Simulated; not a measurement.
# TiO2 (model cell, started as CdI2 type): a soft mode frozen in, part 2 of 2

Wanted: the energy along a soft mode of TiO2 (model cell, started as CdI2 type) and the structure at the end.

DFT r2SCAN, scalar-relativistic, plane waves, PAW.

So far, highest frequency on the path or at a solved wavevector (cm⁻¹): step 2 (phonons on a q mesh) 751. Also lowest frequency on the path (cm⁻¹): step 2 -123.

The structure was built from a prototype and need not be the compound's stable phase.

**4. The mode frozen in, largest atomic shift 0.22 Å**

The atoms are moved along the unstable eigenvector, the largest shift by 0.22 Å, with the cell fixed.

input.yaml

```yaml
crystal:
  lattice:
    - [0.0, 0.0, 4.7603657471]
    - [4.4607328738, 2.5753994198, 0.0]
    - [5.1145e-06, 5.1508076981, 0.0]
  atoms:
    - { symbol: Ti, position: [-0.0462149363, 0.6666669901, 0.6666663432] }
    - { symbol: Ti, position: [0.0462149339, -3.235e-07, 3.235e-07] }
    - { symbol: Ti, position: [2.4e-09, 0.3333333333, 0.3333333333] }
    - { symbol: O, position: [0.2005694805, 0.000664483, 0.3320044613] }
    - { symbol: O, position: [0.2005697571, 0.3320044613, 0.6673311496] }
    - { symbol: O, position: [0.2005696188, 0.667331152, 1.0006643408] }
    - { symbol: O, position: [0.7994302429, 0.3346622053, 0.9993355893] }
    - { symbol: O, position: [0.7994305195, 0.6660021837, 0.3346622053] }
    - { symbol: O, position: [0.7994303812, -0.0006644132, 0.6660022536] }
kpoints:
  mp_grid: { grid: [4, 6, 6] }
hamiltonian:
  xc: r2scan
scf:
  occupations: { method: gaussian, width: 0.02 }
output:
  forces: true
  stress: true
  eigenvalues: true
```

Started as:

```console
$ dft run input.yaml --threads 4 --pin off --max-ram 7168MiB --backend cpu --events-out ev --progress --plain --runs-dir out
```

Numbers of over 12 decimals in the logs are rounded to 6 here.

Log:

```text
[...]
k-point 0: bands = [... 32 lower, 4.5929, 5.3541, 5.3541, 5.4210, 8.9857, 8.9857, 9.0157, 9.3069, ... 4 higher]
  k-point 1: bands = [... 32 lower, 4.7564, 5.0299, 5.1684, 5.5222, 9.0711, 9.1600, 9.1741, 9.4108, ... 4 higher]
  k-point 2: bands = [... 32 lower, 4.6598, 4.7320, 5.2450, 5.6858, 9.1923, 9.4444, 9.4743, 9.6173, ... 4 higher]
  k-point 29: bands = [... 32 lower, 4.4654, 5.3534, 5.3534, 5.4361, 9.3716, 9.3716, 9.4108, 9.7983, ... 4 higher]
[key lines of the parts left out:]
SCF converged after 9 iterations
Free energy (F): -10937.496818 eV
Fermi energy:    7.324380 eV
P = ⅓ Tr σ = 1.4037 GPa (14.037 kbar)
```

It took 5.5 s on 4 threads of Arm Neoverse V2, shared host; peak memory 0.73 GiB.

Numbers from this step:

- pressure: 1.404 GPa
- gap on the k-mesh: 3.277 eV
- energy from the undistorted cell: -5.004 meV/atom

The energy, extrapolated to zero smearing, is -5.00 meV/atom against the undistorted cell.

The run ends at a pressure of 1.40 GPa, with forces up to 0.30 eV/Å.

**5. Energy along the mode, all amplitudes (two of the runs are shown above)**

An imaginary frequency means negative curvature, so the energy should fall and then rise again as anharmonic terms take over.

This step gave:

- depth at the lowest point sampled: 5.004 meV/atom
- largest atomic shift at that point: 0.22 Å

The energy from the parent by largest atomic shift:

```
largest atomic shift (Å)  energy from the parent (meV/atom)
                   0.000                                  0
                   0.040                             -0.465
                   0.080                              -1.72
                   0.140                              -4.14
                   0.220                              -5.00
                   0.320                               5.53
```

Displacement at unit largest shift by atom:

```
atom  x (Å)  y (Å)  z (Å)  size
 Ti1   0.00   0.00  -1.00  1.00
 Ti2   0.00   0.00   1.00  1.00
 Ti3   0.00   0.00   0.00  0.00
  O4   0.01  -0.02   0.00  0.03
  O5  -0.03   0.00   0.00  0.03
  O6   0.01   0.02   0.00  0.03
  O7   0.03   0.00   0.00  0.03
  O8  -0.01   0.02   0.00  0.03
  O9  -0.01  -0.02   0.00  0.03
```

The lowest of the steps tried is at 0.22 Å, 5.00 meV/atom below the parent; the bottom of the well need not coincide with a step.

**6. Relaxation from the frozen mode**

Starting from the lowest point found, all atoms and the cell are let go, so that strain and other modes of the same symmetry can join in.

input.yaml, as its differences from that of step 4:

```diff
@@ -20,3 +20,3 @@
 scf:
-  occupations: { method: gaussian, width: 0.02 }
+  occupations: { method: fixed }
 output:
@@ -25 +25,10 @@
   eigenvalues: true
+  write_density: true
+  write_potential: true
+  elf: true
+  volumetric_format: npy
+relax:
+  adjacent_minimum: "off"
+  f_tol: 0.002
+  max_steps: 120
+  cell: { stress_tol: 0.03 }
```

Log:

```text
[...]
Crystal: 9 atoms, lattice volume = 109.376 Å³
Basis set: ecut = 500 eV, 2801 PW (Γ), exchange–correlation on 144×160×160 points (64 copies of the dense FFT grid, shifted against one another)
Bands: 45, of which v1, the nominal top of the filled ones, is band 36 counted from 1 (35 counted from 0)
Symmetry: 6 space group operations
[...]
k-points: 30 of 144
[...]
SCF iter   1: F=—  HF=-10937.421587 eV  |F-HF|=—  |Δ(HF+E_count)|=         —  Δρ=2.57e-2  dr2=9.05e-1  dr2_τ=6.04e-1  ethr=1.77e-3  ⟨swp⟩=4.2  Hψ=4660  notcnv=0  defer=182
[...]
SCF iter   9: F=-10937.496818 eV  HF=-10937.496818 eV  |F-HF|=1.87e-9  |Δ(HF+E_count)|=   3.39e-8  Δρ=2.29e-6  dr2=6.60e-9  dr2_τ=3.35e-10  ethr=1.39e-10  ⟨swp⟩=15.8  Hψ=10174  notcnv=0
SCF 1 converged in 9 iterations: F = -10937.496818 eV  dr2 = 6.60e-9
[...]
relax step   1: F+E_penalty+E_count = -10937.49681846 eV  Δ(F+E_penalty+E_count) = +0.000e0 eV  max|allowed force component| = 2.598e-1 eV/Å  Δτ_max = 0.0000 Å  P = +1.404 GPa  Ω = 109.376 Å³  (9 SCF iters, dr2 threshold 1.00e-7 eV, accepted)
Crystal: 9 atoms, lattice volume = 109.123 Å³
Basis set: ecut = 500 eV, 2777 PW (Γ), exchange–correlation on 144×160×160 points (64 copies of the dense FFT grid, shifted against one another)
[...]
iter 1 solved again at ethr=3.17e-6 eV; its pass at ethr=3.10e-3 eV (dr2=2.28e-3 eV) is discarded
[...]
SCF iter   6: F=-10937.508651 eV  HF=-10937.508652 eV  |F-HF|=2.68e-7  |Δ(HF+E_count)|=   4.68e-7  Δρ=2.30e-5  dr2=6.35e-7  dr2_τ=6.53e-8  ethr=1.25e-9  ⟨swp⟩=8.6  Hψ=10009  notcnv=0
SCF 2 converged in 6 iterations: F = -10937.508651 eV  dr2 = 6.35e-7
relax step   2: F+E_penalty+E_count = -10937.50865139 eV  Δ(F+E_penalty+E_count) = -1.183e-2 eV  max|allowed force component| = 1.134e-1 eV/Å  Δτ_max = 0.0127 Å  P = +0.512 GPa  Ω = 109.123 Å³  energy of the carried Pulay correction = +1.579e-4 eV  (6 SCF iters, dr2 threshold 9.00e-7 eV, accepted)
Crystal: 9 atoms, lattice volume = 109.356 Å³
[...]
SCF iter   6: F=-10937.511341 eV  HF=-10937.511341 eV  |F-HF|=1.39e-7  |Δ(HF+E_count)|=   1.71e-6  Δρ=1.56e-5  dr2=3.44e-7  dr2_τ=2.66e-8  ethr=1.25e-9  ⟨swp⟩=17.5  Hψ=12739  notcnv=0
SCF 3 converged in 6 iterations: F = -10937.511341 eV  dr2 = 3.44e-7
relax step   3: F+E_penalty+E_count = -10937.51134071 eV  Δ(F+E_penalty+E_count) = -2.689e-3 eV  max|allowed force component| = 4.050e-2 eV/Å  Δτ_max = 0.0094 Å  P = -0.185 GPa  Ω = 109.356 Å³  energy of the carried Pulay correction = +1.253e-5 eV  (6 SCF iters, dr2 threshold 9.00e-7 eV, accepted)
[...]
relax step   4: F+E_penalty+E_count = -10937.51176730 eV  Δ(F+E_penalty+E_count) = -4.266e-4 eV  max|allowed force component| = 3.381e-2 eV/Å  Δτ_max = 0.0024 Å  P = -0.020 GPa  Ω = 109.109 Å³  energy of the carried Pulay correction = +1.666e-4 eV  (6 SCF iters, dr2 threshold 1.51e-7 eV, accepted)
[...]
relax step   5: F+E_penalty+E_count = -10937.51168958 eV  Δ(F+E_penalty+E_count) = +7.773e-5 eV  max|allowed force component| = 1.813e-2 eV/Å  Δτ_max = 0.0114 Å  P = -0.166 GPa  Ω = 109.465 Å³  energy of the carried Pulay correction = -5.559e-5 eV  (7 SCF iters, dr2 threshold 7.15e-8 eV, accepted)
[...]
relax step   6: F+E_penalty+E_count = -10937.51199842 eV  Δ(F+E_penalty+E_count) = -3.088e-4 eV  max|allowed force component| = 2.239e-3 eV/Å  Δτ_max = 0.0031 Å  P = +0.022 GPa  Ω = 109.183 Å³  energy of the carried Pulay correction = +1.204e-4 eV  (7 SCF iters, dr2 threshold 1.02e-7 eV, accepted)
[...]
relax step   7: F+E_penalty+E_count = -10937.51205530 eV  Δ(F+E_penalty+E_count) = -5.688e-5 eV  max|allowed force component| = 2.516e-5 eV/Å  Δτ_max = 0.0008 Å  P = -0.001 GPa  Ω = 109.106 Å³  energy of the carried Pulay correction = +1.686e-4 eV  (7 SCF iters, dr2 threshold 3.25e-9 eV, accepted)
[...]
SCF iter   1: F=—  HF=-10937.511893 eV  |F-HF|=—  |Δ(HF+E_count)|=         —  Δρ=8.00e-6  dr2=7.06e-9  dr2_τ=4.35e-8  ethr=6.08e-8  ⟨swp⟩=4.0  Hψ=8254  notcnv=0  defer=208
eigensolver tolerance schedule: the retry pair's looser diagonalisation over-reported the residual by 6202.06 of it (diagonalisation noise at 0.14 of the residual, at the tolerance the schedule requests for it); recorded, not acted on — ethr = c·dr2/N_el stays at c = 1.0e-1
[...]
SCF iter   2: F=—  HF=-10937.511895 eV  |F-HF|=—  |Δ(HF+E_count)|=   1.91e-6  Δρ=4.28e-6  dr2=2.00e-9  dr2_τ=2.75e-9  ethr=9.81e-12  ⟨swp⟩=3.2  Hψ=2906  notcnv=0  defer=168
[...]
SCF iter   4: F=-10937.511895 eV  HF=-10937.511895 eV  |F-HF|=1.27e-11  |Δ(HF+E_count)|=  4.37e-11  Δρ=2.31e-7  dr2=2.95e-11  dr2_τ=5.53e-12  ethr=1.00e-12  ⟨swp⟩=11.2  Hψ=7856  notcnv=0
SCF 8 converged in 4 iterations: F = -10937.511895 eV  dr2 = 2.95e-11
relax step   8: F+E_penalty+E_count = -10937.51189537 eV  Δ(F+E_penalty+E_count) = +1.599e-4 eV  max|allowed force component| = 4.658e-5 eV/Å  Δτ_max = 0.0000 Å  P = -0.003 GPa  Ω = 109.106 Å³  stress off target by 3.60e-3 GPa  SCF on the basis re-selected at this cell (its energy is not comparable with the rows above)  (4 SCF iters)
basis re-selected at this cell: Δ(F+E_penalty+E_count) = +1.599e-4 eV, ΔP = -0.001 GPa vs the last step (what re-selecting the basis moved, of the pressure what is left beyond the Pulay correction that the steps carried, after the strain that the cell walked since its last selection, with what the two solves' SCF thresholds leave and, on support functions, any second-order correction that the steps lacked; it is no m [...]
SCF converged after 4 iterations
Free energy (F): -10937.511895 eV
[...]
Internal energy: -10937.511895 eV  (E = F + TS)
E sigma→0 (E₀):  -10937.511895 eV
Fermi energy:    5.750663 eV
[...]
--- Forces (eV/Å), atoms counted from 1 ---
  atom   1  Ti     0.00000000     0.00000000     0.00004658
  atom   2  Ti     0.00000000    -0.00000000    -0.00004658
  atom   3  Ti     0.00000000     0.00000000    -0.00000000
  atom   4  O     -0.00003518     0.00001011     0.00002819
  atom   5  O      0.00002634     0.00002541     0.00002819
  atom   6  O      0.00000883    -0.00003552     0.00002819
  atom   7  O     -0.00002634    -0.00002541    -0.00002819
  atom   8  O      0.00003518    -0.00001011    -0.00002819
  atom   9  O     -0.00000883     0.00003552    -0.00002819
  max |Σ_I F_I| component: 2.91e-19 eV/Å
--- Stress (GPa, compression-positive) ---
       -0.002110      -0.000000      -0.000000
        0.000000      -0.002110      -0.000000
       -0.000000       0.000000      -0.003603
  P = ⅓ Tr σ = -0.0026 GPa (-0.026 kbar)
--- Band table (eV; the first three rows and the last of 30) ---
  k-point 0: bands = [... 32 lower, 4.6228, 5.4071, 5.4071, 5.5108, 8.9949, 8.9949, 9.0905, 9.2978, ... 5 higher]
  k-point 1: bands = [... 32 lower, 4.7998, 5.0729, 5.2263, 5.6039, 9.1039, 9.1865, 9.2093, 9.3951, ... 5 higher]
  k-point 2: bands = [... 32 lower, 4.7056, 4.7876, 5.2821, 5.7507, 9.2381, 9.4608, 9.4983, 9.6018, ... 5 higher]
  k-point 29: bands = [... 32 lower, 4.5412, 5.3951, 5.3951, 5.4798, 9.3848, 9.3848, 9.4157, 9.7926, ... 5 higher]
--- Relaxed structure (7 steps of the walk, 7 accepted, 1 SCFs on fresh bases) ---
  F+E_penalty+E_count = -10937.51189537 eV   max|allowed force component| = 4.658e-5 eV/Å   (the final SCF, on the basis selected at the relaxed cell)
  cell:  # Å, volume = 109.1060 Å³
    - [0, 0, 4.752419]
    - [4.458948, 2.574369, 0]
    - [5.112432732465554e-6, 5.148747, 0]
  atoms:
    - { symbol: Ti, position: [-0.048200, 0.666667, 0.666667] }
    - { symbol: Ti, position: [0.048200, 6.323159686436638e-18, -2.563313362608665e-17] }
    - { symbol: Ti, position: [1.535209358216363e-17, 0.333333, 0.333333] }
    - { symbol: O, position: [0.201962, -0.000978913, 0.336563] }
    - { symbol: O, position: [0.201962, 0.336563, 0.664416] }
    - { symbol: O, position: [0.201962, 0.664416, 0.999021] }
    - { symbol: O, position: [0.798038, 0.330104, 1.002250] }
    - { symbol: O, position: [0.798038, 0.667646, 0.330104] }
    - { symbol: O, position: [0.798038, 0.00225043, 0.667646] }
```

Wall time 48 s (4 threads); peak memory 0.77 GiB.

The steps of the relaxation:

```
step  energy less that of the first step (eV)  largest force component (eV/Å)  pressure (GPa)  volume (Å³)
   1                                   0.0000                          0.2598            1.40       109.38
   2                                  -0.0118                          0.1134            0.51       109.12
   3                                  -0.0145                          0.0405           -0.18       109.36
   4                                  -0.0149                          0.0338           -0.02       109.11
   5                                  -0.0149                          0.0181           -0.17       109.47
   6                                  -0.0152                          0.0022            0.02       109.18
   7                                  -0.0152                          0.0000            0.00       109.11
  8*                                  -0.0151                          0.0000            0.00       109.11
```

Relaxation steps marked * repeat the geometry before them on a plane-wave basis chosen anew for their cell, so energy and pressure can jump there.

Forces are held to the 6 operations that the run works with; a distortion that breaks them can't arise in this run.

```
     cell as run  before  after  change
           a (Å)   4.760  4.752  -0.2 %
           b (Å)   5.151  5.149  -0.0 %
           c (Å)   5.151  5.149  -0.0 %
volume (Å³/atom)   12.15  12.12  -0.2 %
```

The atoms that moved most (Å, as changes of fractional coordinates times the final cell):

```
atom      dx      dy      dz  length
  O8   0.007  -0.019  -0.007   0.022
  O4  -0.007   0.019   0.007   0.022
  O6  -0.013  -0.016   0.007   0.022
  O5   0.020  -0.003   0.007   0.022
  O9   0.013   0.016  -0.007   0.022
  O7  -0.020   0.003  -0.007   0.022
 Ti2   0.000   0.000   0.009   0.009
 Ti1   0.000   0.000  -0.009   0.009
```

Final coordinates:

```xyz
9
Lattice="0.0000 0.0000 4.7524 4.4589 2.5744 0.0000 0.0000 5.1487 0.0000" Properties=species:S:1:pos:R:3 pbc="T T T"
Ti    2.9726    5.1487   -0.2291
Ti    0.0000    0.0000    0.2291
Ti    1.4863    2.5744    0.0000
O    -0.0044    1.7304    0.9598
O     1.5007    4.2873    0.9598
O     2.9626    6.8542    0.9598
O     1.4719    6.0101    3.7926
O     2.9770    3.4184    3.7926
O     0.0100    3.4433    3.7926
```

This step gave:

```
pressure          : -0.002608 GPa
gap on the k-mesh : 3.221 eV
volume per atom   : 12.12 Å³
```

ELF in the ac plane at fractional y = 0.000, with atoms of Ti and O within 0.2 Å of it. It is the smooth field of the valence electrons, not physical close to the nuclei.

Values, 15 rows by 14 columns, each cell a mean:
```
0.39 0.41 0.61 0.23 0.03 0.02 0.01 0.00 0.01 0.04 0.06 0.06 0.26 0.63
0.59 0.53 0.33 0.07 0.03 0.02 0.01 0.01 0.10 0.28 0.43 0.37 0.22 0.40
0.17 0.13 0.06 0.04 0.04 0.02 0.01 0.04 0.32 0.63 0.77 0.77 0.60 0.28
0.25 0.06 0.04 0.04 0.03 0.01 0.01 0.12 0.55 0.80 0.82 0.74 0.78 0.67
0.46 0.12 0.04 0.02 0.01 0.01 0.01 0.20 0.65 0.83 0.70 0.37 0.62 0.77
0.39 0.11 0.07 0.07 0.04 0.02 0.01 0.15 0.60 0.81 0.76 0.58 0.71 0.74
0.19 0.18 0.34 0.42 0.33 0.15 0.02 0.06 0.40 0.70 0.80 0.79 0.75 0.55
0.21 0.54 0.75 0.79 0.73 0.51 0.13 0.01 0.13 0.40 0.58 0.60 0.46 0.20
0.50 0.76 0.74 0.74 0.83 0.73 0.37 0.02 0.02 0.07 0.15 0.17 0.12 0.14
0.65 0.76 0.50 0.47 0.81 0.79 0.49 0.05 0.01 0.01 0.02 0.03 0.06 0.21
0.59 0.76 0.65 0.64 0.82 0.77 0.45 0.04 0.01 0.01 0.02 0.03 0.05 0.18
0.23 0.51 0.71 0.80 0.80 0.66 0.29 0.02 0.01 0.02 0.03 0.04 0.04 0.06
0.34 0.36 0.31 0.37 0.48 0.37 0.11 0.01 0.01 0.02 0.04 0.04 0.05 0.18
0.50 0.51 0.52 0.17 0.09 0.08 0.03 0.01 0.01 0.02 0.03 0.04 0.18 0.53
0.14 0.20 0.62 0.31 0.03 0.01 0.01 0.00 0.01 0.02 0.02 0.04 0.31 0.59
```
Columns run along a (4.8 Å), rows up along c (5.1 Å). Atoms in or near the plane, at fractional coordinates: Ti at (0.05, 0.00), O at (0.20, 0.34), O at (0.80, 0.67).

Electrostatic potential energy in the ac plane at fractional y = 0.000, with atoms of Ti and O within 0.2 Å of it. With pseudopotentials it is smooth inside the atoms' cores, unlike the true potential.

Ten even steps from '0' (-35 eV) to '9' (14 eV), each cell a mean:
```
00158999999851
22478999999864
56789999998777
88899999983137
88999999960005
88999999971016
88999999996468
88779999999988
85115999999988
83002899999998
84003899999998
76558999999988
33578999999875
01268999999852
00147999999741
```
Columns run along a (4.8 Å; values clipped at the 3rd and 97th percentile), rows up along c (5.1 Å). Atoms in or near the plane, at fractional coordinates: Ti at (0.05, 0.00), O at (0.20, 0.34), O at (0.80, 0.67).

Valence density in the ac plane at fractional y = 0.000, with atoms of Ti and O within 0.2 Å of it. It is the smooth field of the valence electrons, not physical close to the nuclei.

Values in e/Å³, 15 rows by 14 columns, each cell a mean:
```
8.0 7.6 3.7 0.5 0.1 0.0 0.0 0.0 0.0 0.0 0.1 0.1 0.7 3.8
3.2 2.9 1.2 0.2 0.1 0.0 0.0 0.0 0.0 0.1 0.2 0.3 0.5 1.4
0.5 0.4 0.2 0.1 0.1 0.0 0.0 0.0 0.1 0.3 0.7 1.1 0.9 0.6
0.3 0.1 0.1 0.1 0.0 0.0 0.0 0.0 0.2 0.8 2.7 4.1 2.7 1.0
0.3 0.1 0.1 0.1 0.0 0.0 0.0 0.1 0.3 1.4 5.1 7.0 4.7 1.5
0.3 0.1 0.1 0.1 0.0 0.0 0.0 0.1 0.2 1.1 3.8 5.5 3.6 1.2
0.3 0.2 0.2 0.2 0.1 0.1 0.0 0.0 0.1 0.4 1.3 1.9 1.4 0.6
0.3 0.5 0.9 1.0 0.5 0.2 0.1 0.0 0.1 0.1 0.3 0.4 0.4 0.3
0.5 1.6 3.6 4.1 1.8 0.5 0.1 0.0 0.0 0.0 0.1 0.1 0.1 0.2
0.6 2.6 6.0 6.7 3.2 0.7 0.1 0.0 0.0 0.0 0.0 0.1 0.1 0.2
0.6 2.1 4.9 5.5 2.5 0.6 0.1 0.0 0.0 0.0 0.0 0.1 0.1 0.2
0.4 1.0 1.7 1.8 0.8 0.3 0.1 0.0 0.0 0.0 0.1 0.1 0.1 0.2
1.5 1.7 1.0 0.5 0.3 0.1 0.0 0.0 0.0 0.0 0.1 0.1 0.2 0.6
6.0 5.7 2.7 0.5 0.1 0.0 0.0 0.0 0.0 0.0 0.1 0.1 0.5 2.6
9.3 9.0 4.8 0.7 0.1 0.0 0.0 0.0 0.0 0.0 0.1 0.1 0.9 4.8
```
Columns run along a (4.8 Å), rows up along c (5.1 Å). Atoms in or near the plane, at fractional coordinates: Ti at (0.05, 0.00), O at (0.20, 0.34), O at (0.80, 0.67).

The distorted start has space group P-3; the relaxation ends in P-3.

**7. The phases reached**

The phases reached along the modes that were followed are set side by side.

Energies are those of the first relaxation, on the mesh of the frozen mode; space group, volume and gap are those of the last relaxation. Phases, by row:

```
                  mode frozen in  space group  energy from parent (meV/atom)  volume (Å³/atom)  gap on mesh (eV)  lowest zone-centre optical mode (cm⁻¹)  largest shift (Å)
                          parent        P-3m1                              0             12.15             2.972                                       –                  –
q = (0.333, 0.333, 0), 123i cm⁻¹          P-3                          -6.68             12.12             3.221                                       –              0.229
```

**8. What came out**

| Property | Result |
| --- | --- |
| unstable mode of the parent | q = (0.333, 0.333, 0), 124i cm⁻¹ |
| depth at the lowest point sampled | 5.00 meV/atom |
| largest atomic shift at that point | 0.22 Å |
| space group reached (within 0.01 Å) | P-3 |
| energy gained over the parent (first relaxation, on the mesh of the frozen mode) | 6.68 meV/atom |
| volume per atom, phase reached | 12.1 Å³ |
| gap on the k-mesh, phase reached | 3.22 eV |

Along this mode the structure falls into P-3, 6.68 meV/atom below the parent. At the parent's cell the well is 5.004 meV/atom deep on the steps tried, with its lowest point at a shift of 0.22 Å. Relaxing atoms and cell changes the gain by +1.68 meV/atom against the lowest step (energies at zero smearing). The modes of the phase reached were not computed on this path. Each path keeps the symmetry of its pattern, so a lower phase may lie along a pattern not tried. The q mesh stands for a supercell only 8.9 Å across, so branches between the solved wavevectors are rough. The program warns that the interpolation holds no quadrupole term, so branches close to Γ can be off in this crystal. The starting cell was built on a prototype and not taken from a measurement, so the phase need not exist.

[Logs are printed without paths, hosts, clocks, repeated set-up lines and the standing remarks that a program may print on its own settings, such as how far it seeks lower states.]

[Hosts, paths, dates, database ids (printed as entryN), source tags and the programs' standing remarks are cut or masked in the printed files.]
